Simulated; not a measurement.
# armchair GaN nanoribbon (N = 3, H/H2 edges): bands by functional and under strain

Wanted: the relaxed geometry and the bands of the armchair GaN nanoribbon (N = 3, H/H2 edges).

Main program and level: unnamed code; DFT PBE, plane waves, PAW; relaxation of a wire's period, in the first sound run; inputs show where later runs differ.

## (1) The structure

The cell holds 12 atoms: 3 Ga, 3 N and 6 H. Cell: a = 12.340 Å, b = 9.496 Å, c = 5.550 Å, α = 90.0°, β = 90.0°, γ = 90.0°. Vacuum lies along a and b. The structure's axis is c.

## (2) Relaxing the period

Band widths follow the bond lengths, so the wire is relaxed first. The atoms and the third cell vector are free; the box across stays fixed as vacuum. Moments are seeded so that a magnetic state can form if it lies lower. A Fermi-Dirac smearing is set since the result may be a metal. The pressure printed is a third of the stress's trace over the whole box, vacuum included; only the stress along the axis is relaxed.

The input, input.yaml:

```yaml
crystal:
  lattice:
    - [12.34, 0.0, 0.0]
    - [0.0, 9.496, 0.0]
    - [0.0, 0.0, 5.55]
  atoms:
    - { symbol: Ga, position: [0.391006391, 0.5, 0.0], spin: 0.5 }
    - { symbol: Ga, position: [0.650673652, 0.5, 0.0], spin: -0.5 }
    - { symbol: "N", position: [0.391006391, 0.5, 0.333333333], spin: 0.5 }
    - { symbol: "N", position: [0.650673652, 0.5, 0.333333333], spin: -0.5 }
    - { symbol: H, position: [0.694887266, 0.588458298, 0.39009009] }
    - { symbol: H, position: [0.694887266, 0.411541702, 0.39009009] }
    - { symbol: H, position: [0.319422444, 0.5, 0.425225225] }
    - { symbol: Ga, position: [0.520840021, 0.5, 0.5] }
    - { symbol: "N", position: [0.520840021, 0.5, 0.833333333] }
    - { symbol: H, position: [0.28363047, 0.5, 0.862162162] }
    - { symbol: H, position: [0.716362451, 0.631423757, 0.915675676] }
    - { symbol: H, position: [0.716362451, 0.368576243, 0.915675676] }
magnetization:
  spin_polarized: true
kpoints:
  mp_grid: { grid: [1, 1, 15] }
scf:
  occupations: { method: fermi_dirac, width: 0.05 }
hamiltonian:
  xc: pbe
relax:
  cell: { fix: [a, b, alpha, beta, gamma] }
  max_steps: 60
```

On the command line:

```
$ dft run input.yaml --threads 8 --pin off --max-ram 16384MiB --backend cpu --events-out ev --progress --plain --runs-dir out
```

Numbers of over 12 decimals in the logs are rounded to 6 here.

Log:

```text
Engine: dft, x86_64-unknown-linux-gnu
Pseudopotentials: kind: paw
Pseudopotential: Ga, paw, valence charge 13, recommended cutoff 420 eV (normal), Ga.paw
Pseudopotential: N, paw, valence charge 5, recommended cutoff 420 eV (normal), N.paw
Pseudopotential: H, paw, valence charge 1, recommended cutoff 420 eV (normal), H.paw
Functional definition: PBE
  parameter kappa = 0.804
  parameter beta = 0.066725
  exchange = pbe_x(kappa = kappa, mu = beta*pi^2/3)
  correlation = pbe_c(beta = beta)
Crystal: 12 atoms, lattice volume = 650.353 Å³
Basis set: ecut = 420 eV, 12697 PW (Γ), exchange–correlation on 180×128×80 points (8 copies of the dense FFT grid, shifted against one another)
Bands: 43, of which v1, the nominal top of the filled ones, is band 30 counted from 1 (29 counted from 0)
Symmetry: 2 space group operations
Space group: Pm (ITA 6), of the structure as read, at distance tolerance 8.7e-5 Å
Magnetic group: BNS 6.18 (UNI 25), of the structure as read, at distance tolerance 8.7e-5 Å
k-points: 8 of 15 (time reversal used)
Non-local potential: Ga, projectors of the file, l = 0: 2, l = 1: 2, l = 2: 3, l = 3: 1
Non-local potential: N, projectors of the file, l = 0: 2, l = 1: 2, l = 2: 1
Non-local potential: H, projectors of the file, l = 0: 2, l = 1: 1
PAW form: soft (Blöchl's): semilocal exchange-correlation on the pseudo side does not see the compensation charge
PAW one-centre angular grid: Ga, 590 points (default); XC on 64 Gauss nodes
PAW one-centre angular grid: N, 110 points (default); XC on 64 Gauss nodes
PAW one-centre angular grid: H, 110 points (default); XC on 64 Gauss nodes
Initial density: superposition of atomic densities (neutral atoms: chi_scale 0, normalization atom)
Starting moments: Σ|m| = 2 μB on 4 of 12 sites
Starting magnetic order: compensated ferrimagnet; no operation exchanges its spin sublattices
Initial wavefunctions: pseudopotential atomic-orbital guess
Functional: x = pbe(κ = 0.804, μ = 0.219515), c = pbe(β = 0.066725)
SCF iter   1: F=—  HF=-12605.892984 eV  |F-HF|=—  |Δ(HF+E_count)|=         —  Δρ=3.51e-2 (↑3.43e-2 ↓3.51e-2)  dr2=3.27e1  dr2_m=1.22e0  M=0.000 μB ∫|m|=0.238 μB  β_m=0.30  ethr=3.10e-3  ⟨swp⟩=7.0  Hψ=3415  notcnv=0  defer=10
preconditioner: auto → Resta (q_TF=auto, 1.834 Å⁻¹)  ε∞=1.5  [insulator: Δε(μ)=4.828 eV  Ē_g=16.391 eV  σ=0.050 eV  W_gap=1.00  n_scr=72 (ndim 8)  ℏωp=11.3 eV  f_vac=0.678  D(μ)=0.00/eV (n_scr^D=0)  ε∞_Penn≈1.5  vacuum switching on, ρ_ref=1.9e-2 e/Å³]
spin=Collinear: Resta preconditioning applied to the charge; magnetization (m = ρ↑ − ρ↓) channel mixes plain (no charge-response kernel on spin).
SCF iter   2: F=—  HF=-12597.411178 eV  |F-HF|=—  |Δ(HF+E_count)|=    8.48e0  Δρ=1.62e-2 (↑1.62e-2 ↓1.58e-2)  dr2=3.94e0  dr2_m=6.12e-1  M=0.000 μB ∫|m|=0.205 μB  β_m=0.30  ethr=3.10e-3  ⟨swp⟩=3.8  Hψ=1653  notcnv=0  defer=114
SCF iter   3: F=—  HF=-12596.500173 eV  |F-HF|=—  |Δ(HF+E_count)|=   9.11e-1  Δρ=1.05e-2 (↑1.05e-2 ↓1.01e-2)  dr2=9.53e-1  dr2_m=3.10e-1  M=0.000 μB ∫|m|=0.167 μB  β_m=0.30  ethr=3.10e-3  ⟨swp⟩=2.8  Hψ=1151  notcnv=0  defer=114
SCF iter   4: F=—  HF=-12596.281115 eV  |F-HF|=—  |Δ(HF+E_count)|=   2.19e-1  Δρ=5.63e-3 (↑5.39e-3 ↓5.63e-3)  dr2=6.39e-2  dr2_m=1.58e-1  M=0.000 μB ∫|m|=0.130 μB  β_m=0.30  ethr=1.59e-3  ⟨swp⟩=3.1  Hψ=792  notcnv=0  defer=114
SCF iter   5: F=—  HF=-12596.293019 eV  |F-HF|=—  |Δ(HF+E_count)|=   1.19e-2  Δρ=3.89e-3 (↑3.89e-3 ↓3.73e-3)  dr2=1.38e-2  dr2_m=8.10e-2  M=0.000 μB ∫|m|=0.106 μB  β_m=0.30  ethr=1.07e-4  ⟨swp⟩=2.4  Hψ=1090  notcnv=0  defer=114
SCF iter   6: F=—  HF=-12596.300519 eV  |F-HF|=—  |Δ(HF+E_count)|=   7.50e-3  Δρ=2.68e-3 (↑2.68e-3 ↓2.68e-3)  dr2=2.19e-3  dr2_m=4.19e-2  M=0.000 μB ∫|m|=0.084 μB  β_m=0.30  ethr=2.31e-5  ⟨swp⟩=2.0  Hψ=750  notcnv=0  defer=114
SCF iter   7: F=—  HF=-12596.305322 eV  |F-HF|=—  |Δ(HF+E_count)|=   4.80e-3  Δρ=1.92e-3 (↑1.92e-3 ↓1.92e-3)  dr2=2.41e-4  dr2_m=2.19e-2  M=0.000 μB ∫|m|=0.067 μB  β_m=0.30  ethr=3.65e-6  ⟨swp⟩=2.0  Hψ=776  notcnv=0  defer=114
Mixer restart at iter 7: flushing history
spin-set hold released at iteration 7 (site moments contracting): the magnetisation degrees of freedom join the quasi-Newton model from the next iteration; the mixer history was flushed
SCF iter   8: F=—  HF=-12596.307768 eV  |F-HF|=—  |Δ(HF+E_count)|=   2.45e-3  Δρ=1.39e-3 (↑1.39e-3 ↓1.39e-3)  dr2=1.01e-4  dr2_m=1.15e-2  M=0.000 μB ∫|m|=0.053 μB  β_m=0.65  ethr=4.02e-7  ⟨swp⟩=2.1  Hψ=1053  notcnv=0  defer=114
SCF iter   9: F=—  HF=-12596.310993 eV  |F-HF|=—  |Δ(HF+E_count)|=   3.23e-3  Δρ=1.36e-4 (↑1.24e-4 ↓1.36e-4)  dr2=5.78e-5  dr2_m=9.10e-5  M=0.000 μB ∫|m|=0.011 μB  β_m=0.82  ethr=1.68e-7  ⟨swp⟩=3.0  Hψ=1230  notcnv=0  defer=114
SCF iter  10: F=—  HF=-12596.311049 eV  |F-HF|=—  |Δ(HF+E_count)|=   5.56e-5  Δρ=1.02e-4 (↑1.02e-4 ↓9.45e-5)  dr2=2.22e-4  dr2_m=1.76e-5  M=0.000 μB ∫|m|=0.005 μB  β_m=0.82  ethr=9.63e-8  ⟨swp⟩=2.9  Hψ=1211  notcnv=0  defer=114
SCF iter  11: F=—  HF=-12596.311024 eV  |F-HF|=—  |Δ(HF+E_count)|=   2.50e-5  Δρ=4.74e-5 (↑4.74e-5 ↓3.71e-5)  dr2=4.35e-5  dr2_m=3.61e-6  M=0.000 μB ∫|m|=0.002 μB  β_m=0.73  ethr=9.63e-8  ⟨swp⟩=3.0  Hψ=1080  notcnv=0  defer=114
SCF iter  12: F=—  HF=-12596.311021 eV  |F-HF|=—  |Δ(HF+E_count)|=   2.86e-6  Δρ=2.85e-5 (↑1.45e-5 ↓2.85e-5)  dr2=1.29e-5  dr2_m=4.43e-7  M=0.000 μB ∫|m|=0.001 μB  β_m=0.54  ethr=7.24e-8  ⟨swp⟩=2.5  Hψ=1088  notcnv=0  defer=114
SCF iter  13: F=—  HF=-12596.311018 eV  |F-HF|=—  |Δ(HF+E_count)|=   2.87e-6  Δρ=4.09e-6 (↑2.32e-6 ↓4.09e-6)  dr2=8.45e-8  dr2_m=3.87e-8  M=0.000 μB ∫|m|=0.000 μB  β_m=0.55  ethr=2.15e-8  ⟨swp⟩=2.0  Hψ=900  notcnv=0  defer=114
SCF iter  14: F=—  HF=-12596.311018 eV  |F-HF|=—  |Δ(HF+E_count)|=   1.45e-8  Δρ=1.45e-6 (↑1.05e-6 ↓1.45e-6)  dr2=6.64e-9  dr2_m=8.01e-9  M=0.000 μB ∫|m|=0.000 μB  β_m=0.60  ethr=1.41e-10  ⟨swp⟩=4.1  Hψ=2167  notcnv=0
SCF iter  15: F=—  HF=-12596.311018 eV  |F-HF|=—  |Δ(HF+E_count)|=   5.42e-9  Δρ=5.34e-7 (↑5.34e-7 ↓5.21e-7)  dr2=4.92e-10  dr2_m=1.55e-9  M=0.000 μB ∫|m|=0.000 μB  β_m=0.66  ethr=1.11e-11  ⟨swp⟩=3.8  Hψ=1758  notcnv=0
SCF iter  16: F=—  HF=-12596.311018 eV  |F-HF|=—  |Δ(HF+E_count)|=   1.28e-9  Δρ=1.82e-7 (↑1.05e-7 ↓1.82e-7)  dr2=7.09e-11  dr2_m=1.14e-10  M=0.000 μB ∫|m|=0.000 μB  β_m=0.71  ethr=1.00e-12  ⟨swp⟩=3.0  Hψ=1464  notcnv=0
SCF iter  17: F=-12596.311018 eV  HF=-12596.311018 eV  |F-HF|=6.55e-11  |Δ(HF+E_count)|=  9.46e-11  Δρ=9.06e-8 (↑9.06e-8 ↓3.10e-8)  dr2=6.35e-11  dr2_m=1.22e-11  M=0.000 μB ∫|m|=0.000 μB  ethr=1.00e-12  ⟨swp⟩=2.3  Hψ=1239  notcnv=0
[...]
iter 1 solved again at ethr=3.15e-7 eV; its pass at ethr=3.10e-3 eV (dr2=1.89e-4 eV) is discarded
SCF iter   1: F=—  HF=-12597.122280 eV  |F-HF|=—  |Δ(HF+E_count)|=         —  Δρ=7.26e-5 (↑7.26e-5 ↓7.26e-5)  dr2=4.35e-6  dr2_m=2.12e-11  M=0.000 μB ∫|m|=0.000 μB  β_m=0.30  ethr=3.15e-7  ⟨swp⟩=3.5  Hψ=5372  notcnv=0
preconditioner: auto → Resta (q_TF=auto, 1.829 Å⁻¹)  ε∞=1.5  [insulator: Δε(μ)=3.557 eV  Ē_g=15.141 eV  σ=0.050 eV  W_gap=1.00  n_scr=72 (ndim 8)  ℏωp=11.2 eV  f_vac=0.729  D(μ)=0.00/eV (n_scr^D=0)  ε∞_Penn≈1.5  vacuum switching on, ρ_ref=1.7e-2 e/Å³]
spin=Collinear: Resta preconditioning applied to the charge; magnetization (m = ρ↑ − ρ↓) channel mixes plain (no charge-response kernel on spin).
SCF iter   2: F=—  HF=-12597.126797 eV  |F-HF|=—  |Δ(HF+E_count)|=   4.52e-3  Δρ=5.08e-5 (↑5.08e-5 ↓5.08e-5)  dr2=2.02e-6  dr2_m=1.21e-11  M=0.000 μB ∫|m|=0.000 μB  β_m=0.56  ethr=7.25e-9  ⟨swp⟩=2.1  Hψ=1194  notcnv=0
SCF iter   3: F=—  HF=-12597.132541 eV  |F-HF|=—  |Δ(HF+E_count)|=   5.74e-3  Δρ=8.98e-6 (↑8.98e-6 ↓8.98e-6)  dr2=2.82e-7  dr2_m=1.07e-12  M=0.000 μB ∫|m|=0.000 μB  β_m=0.51  ethr=3.37e-9  ⟨swp⟩=3.0  Hψ=1512  notcnv=0
SCF iter   4: F=—  HF=-12597.132895 eV  |F-HF|=—  |Δ(HF+E_count)|=   3.54e-4  Δρ=1.55e-6 (↑1.54e-6 ↓1.55e-6)  dr2=7.25e-8  dr2_m=2.34e-13  M=0.000 μB ∫|m|=0.000 μB  β_m=0.59  ethr=4.70e-10  ⟨swp⟩=2.1  Hψ=1372  notcnv=0
SCF iter   5: F=—  HF=-12597.132902 eV  |F-HF|=—  |Δ(HF+E_count)|=   6.66e-6  Δρ=8.48e-7 (↑8.48e-7 ↓8.48e-7)  dr2=1.61e-8  dr2_m=9.39e-14  M=0.000 μB ∫|m|=0.000 μB  β_m=0.71  ethr=1.21e-10  ⟨swp⟩=2.0  Hψ=822  notcnv=0
SCF iter   6: F=—  HF=-12597.132906 eV  |F-HF|=—  |Δ(HF+E_count)|=   3.70e-6  Δρ=4.72e-7 (↑4.72e-7 ↓4.72e-7)  dr2=5.19e-9  dr2_m=1.57e-14  M=0.000 μB ∫|m|=0.000 μB  β_m=0.60  ethr=2.68e-11  ⟨swp⟩=2.0  Hψ=1168  notcnv=0
SCF iter   7: F=—  HF=-12597.132949 eV  |F-HF|=—  |Δ(HF+E_count)|=   4.33e-5  Δρ=3.41e-7 (↑3.41e-7 ↓3.41e-7)  dr2=3.62e-9  dr2_m=6.60e-15  M=0.000 μB ∫|m|=0.000 μB  β_m=0.73  ethr=8.65e-12  ⟨swp⟩=3.0  Hψ=1352  notcnv=0
SCF iter   8: F=—  HF=-12597.132949 eV  |F-HF|=—  |Δ(HF+E_count)|=   8.00e-9  Δρ=2.40e-7 (↑2.40e-7 ↓2.40e-7)  dr2=1.77e-9  dr2_m=4.27e-15  M=0.000 μB ∫|m|=0.000 μB  β_m=0.87  ethr=6.03e-12  ⟨swp⟩=1.0  Hψ=688  notcnv=0
SCF iter   9: F=—  HF=-12597.132949 eV  |F-HF|=—  |Δ(HF+E_count)|=   3.24e-9  Δρ=1.62e-7 (↑1.62e-7 ↓1.62e-7)  dr2=7.48e-10  dr2_m=8.99e-15  M=0.000 μB ∫|m|=0.000 μB  β_m=0.74  ethr=2.95e-12  ⟨swp⟩=2.0  Hψ=848  notcnv=0
SCF iter  10: F=—  HF=-12597.132949 eV  |F-HF|=—  |Δ(HF+E_count)|=  9.86e-10  Δρ=9.26e-8 (↑9.25e-8 ↓9.26e-8)  dr2=2.30e-10  dr2_m=6.02e-15  M=0.000 μB ∫|m|=0.000 μB  β_m=0.70  ethr=1.25e-12  ⟨swp⟩=2.0  Hψ=832  notcnv=0
SCF iter  11: F=-12597.132949 eV  HF=-12597.132949 eV  |F-HF|=3.00e-10  |Δ(HF+E_count)|=  3.87e-10  Δρ=3.68e-8 (↑3.67e-8 ↓3.68e-8)  dr2=3.55e-11  dr2_m=2.60e-15  M=0.000 μB ∫|m|=0.000 μB  ethr=1.00e-12  ⟨swp⟩=4.0  Hψ=1864  notcnv=0
the starting moments were not kept: the SCF closed with an absolute magnetisation of 1.3e-8 μB, where they sum to 2 μB in size (4 sites). That is at most 0.1 of that sum. Measured as dr2_m measures the in/out step, that magnetisation stands 1.3e-17 eV from none, at or under the dr2_threshold of 1.2e-10 eV: it is no larger than a step whose dr2_m would equal this threshold.
SCF 8 converged in 11 iterations: F = -12597.132949 eV  dr2 = 3.55e-11
relax step   8: F+E_penalty+E_count = -12597.13294887 eV  Δ(F+E_penalty+E_count) = -4.806e-3 eV  max|allowed force component| = 3.155e-3 eV/Å  Δτ_max = 0.0000 Å  P = +0.011 GPa  Ω = 660.230 Å³  fix = [a, b, alpha, beta, gamma]  reactions: a +0.005, b +0.010 GPa; beta -0.001 GPa/rad  stress off target by 1.81e-2 GPa on what of the cell is left free  SCF on the basis re-selected at this cell (its energy is not comparable with the rows above)  (11 SCF iters)
basis re-selected at this cell: Δ(F+E_penalty+E_count) = -4.806e-3 eV, ΔP = +0.011 GPa vs the last step (what re-selecting the basis moved, of the pressure what is left beyond the Pulay correction that the steps carried, after the strain that the cell walked since its last selection, with what the two solves' SCF thresholds leave and, on support functions, any second-order correction that the steps lacked; it is no m [...]
SCF converged after 11 iterations
Magnetization: 0.0000 μB (30.0000 up, 30.0000 down)
Absolute magnetization: 0.0000 μB (∫|ρ↑−ρ↓|, with the PAW one-centre terms)
Spin contamination: 0.0000 ħ² per cell (⟨S²⟩ above its minimum at these occupations)
Per-site moments (μB) at R_I (Å): [(-1.706351193217691e-10, 0.642355), (-9.950013607078155e-11, 0.651932), (4.1011876121762954e-10, 0.420376), (-6.731448382191739e-11, 0.423226), (-1.2895274211797097e-10, 0.423226), (-1.2895274452518363e-10, 0.423226), (-1.6735011428822622e-10, 0.420376), (-1.9082968920832655e-10, 0.749298), (5.4529652096022173e-11, 0.749298), (4.249238013079471e-10, 0.642355), (8.329970307437579e-11, 0.651932), (8.329969243815963e-11, 0.651932)]
Free energy (F): -12597.132949 eV
Harris-Foulkes:  -12597.132949 eV  (|F-HF|=3.00e-10)
Internal energy: -12597.132949 eV  (E = F + TS)
E sigma→0 (E₀):  -12597.132949 eV
Fermi energy:    -1.845015 eV
--- Per-component energies (eV) ---
  E_band       = -788.616287
  E_kinetic    = 816.974674
  E_local      = -18848.708582  (includes V_loc(G=0)·N_el)
  E_nonlocal   = 1425.012532
  E_hartree    = 8792.621610
  E_xc         = -436.309251
  E_vxc        = -465.616757  (∫ρ·V_xc dr)
  E_paw        = -6355.893662  (= ΣΔE_a)
  E_vpaw       = -1301.514082  (= ΣTr[D̂ρ^β])
  E_aug_tail   = -0.007522  (compensation charges beyond the density's cutoff)
  E_ewald      = 2009.177251
  E_smearing   = -0.000000  (= −TS)
  E_closure    = -0.000000  (closes the sum)
  Σ components = -12597.132949   (vs F -12597.132949, Δ=0.00e0)
--- Forces (eV/Å), atoms counted from 1 ---
  atom   1  Ga     0.00109374    -0.00000000    -0.00294095
  atom   2  Ga     0.00088951    -0.00000000     0.00290054
  atom   3  N     -0.00315533     0.00000000     0.00088323
  atom   4  N      0.00028807    -0.00000000     0.00129344
  atom   5  H      0.00059744    -0.00002301    -0.00124762
  atom   6  H      0.00059744     0.00002301    -0.00124762
  atom   7  H      0.00134095    -0.00000000    -0.00093215
  atom   8  Ga    -0.00178392     0.00000000     0.00050224
  atom   9  N     -0.00020619     0.00000000     0.00075185
  atom  10  H      0.00031244    -0.00000000     0.00042881
  atom  11  H      0.00001367     0.00000617    -0.00019898
  atom  12  H      0.00001367    -0.00000617    -0.00019898
  max |Σ_I F_I| component: 6.19e-6 eV/Å
--- Stress (GPa, compression-positive) ---
        0.004812      -0.000000       0.001016
       -0.000000       0.009783      -0.000000
        0.001016      -0.000000       0.018067
  P = ⅓ Tr σ = 0.0109 GPa (0.109 kbar)
--- Relaxed structure (7 steps of the walk, 7 accepted, 1 SCFs on fresh bases) ---
  F+E_penalty+E_count = -12597.13294887 eV   max|allowed force component| = 3.155e-3 eV/Å   (the final SCF, on the basis selected at the relaxed cell)
  cell:  # Å, volume = 660.2296 Å³
    - [12.34, 0.0, 0]
    - [0.0, 9.496, 0.0]
    - [0, 0.0, 5.634289]
  atoms:
    - { symbol: Ga, position: [0.388680, 0.500000, -0.00650379] }
    - { symbol: Ga, position: [0.664138, 0.500000, -0.027491] }
    - { symbol: N, position: [0.392779, 0.500000, 0.320686] }
    - { symbol: N, position: [0.647753, 0.500000, 0.341129] }
    - { symbol: H, position: [0.691495, 0.584986, 0.400003] }
    - { symbol: H, position: [0.691495, 0.415014, 0.400003] }
    - { symbol: H, position: [0.319864, 0.500000, 0.405616] }
    - { symbol: Ga, position: [0.510083, 0.500000, 0.516476] }
    - { symbol: N, position: [0.519324, 0.500000, 0.838238] }
    - { symbol: H, position: [0.277132, 0.500000, 0.864264] }
    - { symbol: H, position: [0.723924, 0.644255, 0.923249] }
    - { symbol: H, position: [0.723924, 0.355745, 0.923249] }
```

Wall time 19 s (8 threads of AMD EPYC 9R45, shared host); peak memory 1.7 GiB.

Step by step:

```tsv
step	energy less that of the first step (eV)	largest force component (eV/Å)	pressure (GPa)	volume (Å³)
1	0.0000	3.1227	0.77	650.35
2	-0.6436	1.4989	0.29	647.99
3	-0.8011	0.4347	0.08	652.77
4	-0.8000	0.6295	0.05	660.66
5	-0.8167	0.0534	0.00	660.63
6	-0.8171	0.0231	0.00	660.10
7	-0.8171	0.0028	0.00	660.23
8*	-0.8219	0.0032	0.01	660.23
```

Relaxation steps marked * repeat the geometry before them on a plane-wave basis chosen anew for their cell, so energy and pressure can jump there.

Forces are held to the 2 operations that the run works with; a distortion that breaks them can't arise in this run.

```tsv
cell as run	before	after	change
c (Å)	5.550	5.634	+1.5 %
```

The atoms that moved most (Å, along periodic axes as changes of fractional coordinates times the final cell, across vacuum about the mean position):

```tsv
atom	dx	dy	dz	length
Ga2	0.166	0.000	-0.155	0.227
Ga8	-0.133	0.000	0.093	0.162
H11	0.093	0.122	0.043	0.159
H12	0.093	-0.122	0.043	0.159
H7	0.005	0.000	-0.110	0.111
H10	-0.080	0.000	0.012	0.081
H5	-0.042	-0.033	0.056	0.077
H6	-0.042	0.033	0.056	0.077
```

This step gave:

- cell length along the wire: 5.634 Å

The cell's length comes to 5.634 Å with no moment.

(Part 1 of 4 ends here.)

[Logs are printed without paths, hosts, clocks, repeated set-up lines and the standing remarks that a program may print on its own settings, such as how far it seeks lower states.]

[Hosts, paths, dates, database ids (printed as entryN), source tags and the programs' standing remarks are cut or masked in the printed files.]
